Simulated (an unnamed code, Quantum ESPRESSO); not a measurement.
## AlN (zinc blende): bulk modulus from a few volumes

How stiff is zinc blende AlN under hydrostatic load? Each row relaxes cell and atoms at a set pressure. The phase is followed to these pressures whether or not it stays the stable one.

Calculated with Quantum ESPRESSO 7.5, PBEsol, GBRV 1.5 ultrasoft potentials, cutoff 680 eV, Fermi–Dirac smearing 0.02 eV, k-mesh 11×11×11, no spin polarisation, no spin-orbit coupling.

Reference cell, relaxed at zero pressure with PBEsol (F-43m): a = 3.0967 Å, b = 3.0967 Å, c = 3.0967 Å, α = 60.00°, β = 60.00°, γ = 60.00°.

```csv
atom,x,y,z
Al,0.0000,0.0000,0.0000
N,0.7500,0.7500,0.7500
```

```
V (Å³/atom)    V/V0  P (GPa)  E − E0 (meV/atom)
    10.7184  1.0209   −4.006                2.6
    10.0322  0.9556   10.013               14.4
     9.8328  0.9366   15.013               30.1
     9.6510  0.9193   20.004               50.1
     9.3279  0.8885   30.019              100.6
```

V0 = 10.4987 Å³ an atom, where the residual pressure P0 is +0.004 GPa. **Question.** Fit the Birch–Murnaghan law and give the pressure and the energy at V = 10.2532 Å³ an atom, a row left out above.

With the Eulerian strain f = ½[(V0/V)^(2/3) − 1] and F = (P − P0)/[3f(1 + 2f)^(5/2)], the third-order law is the line F = B0 + (3/2) B0 (B′ − 4) f.

| f | F (GPa) |
| --- | --- |
| 0.04101 | 200.33 |
| 0.02887 | 200.72 |
| 0.02233 | 200.90 |
| 0.01538 | 201.07 |
| −0.00686 | 201.81 |

A straight line through the 5 rows: the means are 0.02015 for f and 200.97 for F, Σ(Δx)² = 0.001268 and ΣΔxΔy = −0.03885, so the slope is −0.03885/0.001268 = −30.632 and the intercept 200.97 − (−30.632)(0.02015) = 201.58.

Hence B0 = 201.6 GPa and B′ = 4 + (−30.6)/(1.5 × 201.6) = 3.90. For the withheld volume f = 0.00795, F = 201.34 GPa and P = 5.00 GPa. The run itself gives 4.99 GPa, so the estimate misses by 0.01 GPa, a rounding's worth.

Integrating the same law gives E − E0 = (9/2) B0 V0 f²[1 + (B′ − 4) f] + P0(V0 − V), with 1 GPa Å³ = 6.2415 meV: 3.8 meV an atom. The run itself gives 3.9 meV, so the estimate misses by 0.1 meV; the fitted rows themselves lie up to 1.0 meV off the law.

The same fit over all rows at other levels or in other programs gives B0 = 201 GPa with PBEsol (unnamed code).

Measured cost of this study's runs, whether or not they are used above (PBEsol, AlN, 2 atoms, k-mesh 11×11×11), on shared hosts:

| program | run | cutoff | hardware | runs | wall time |
| --- | --- | --- | --- | --- | --- |
| unnamed code | cell relaxation | 600 eV | 4 threads of Arm Neoverse V2 | 1 | 2 s |
| unnamed code | cell relaxation and bands | 600 eV | 4 threads of Arm Neoverse V2 | 7 | 1.9 to 3.3 s each |

[Logs are printed without paths, hosts, clocks, repeated set-up lines and the standing remarks that a program may print on its own settings, such as how far it seeks lower states.]
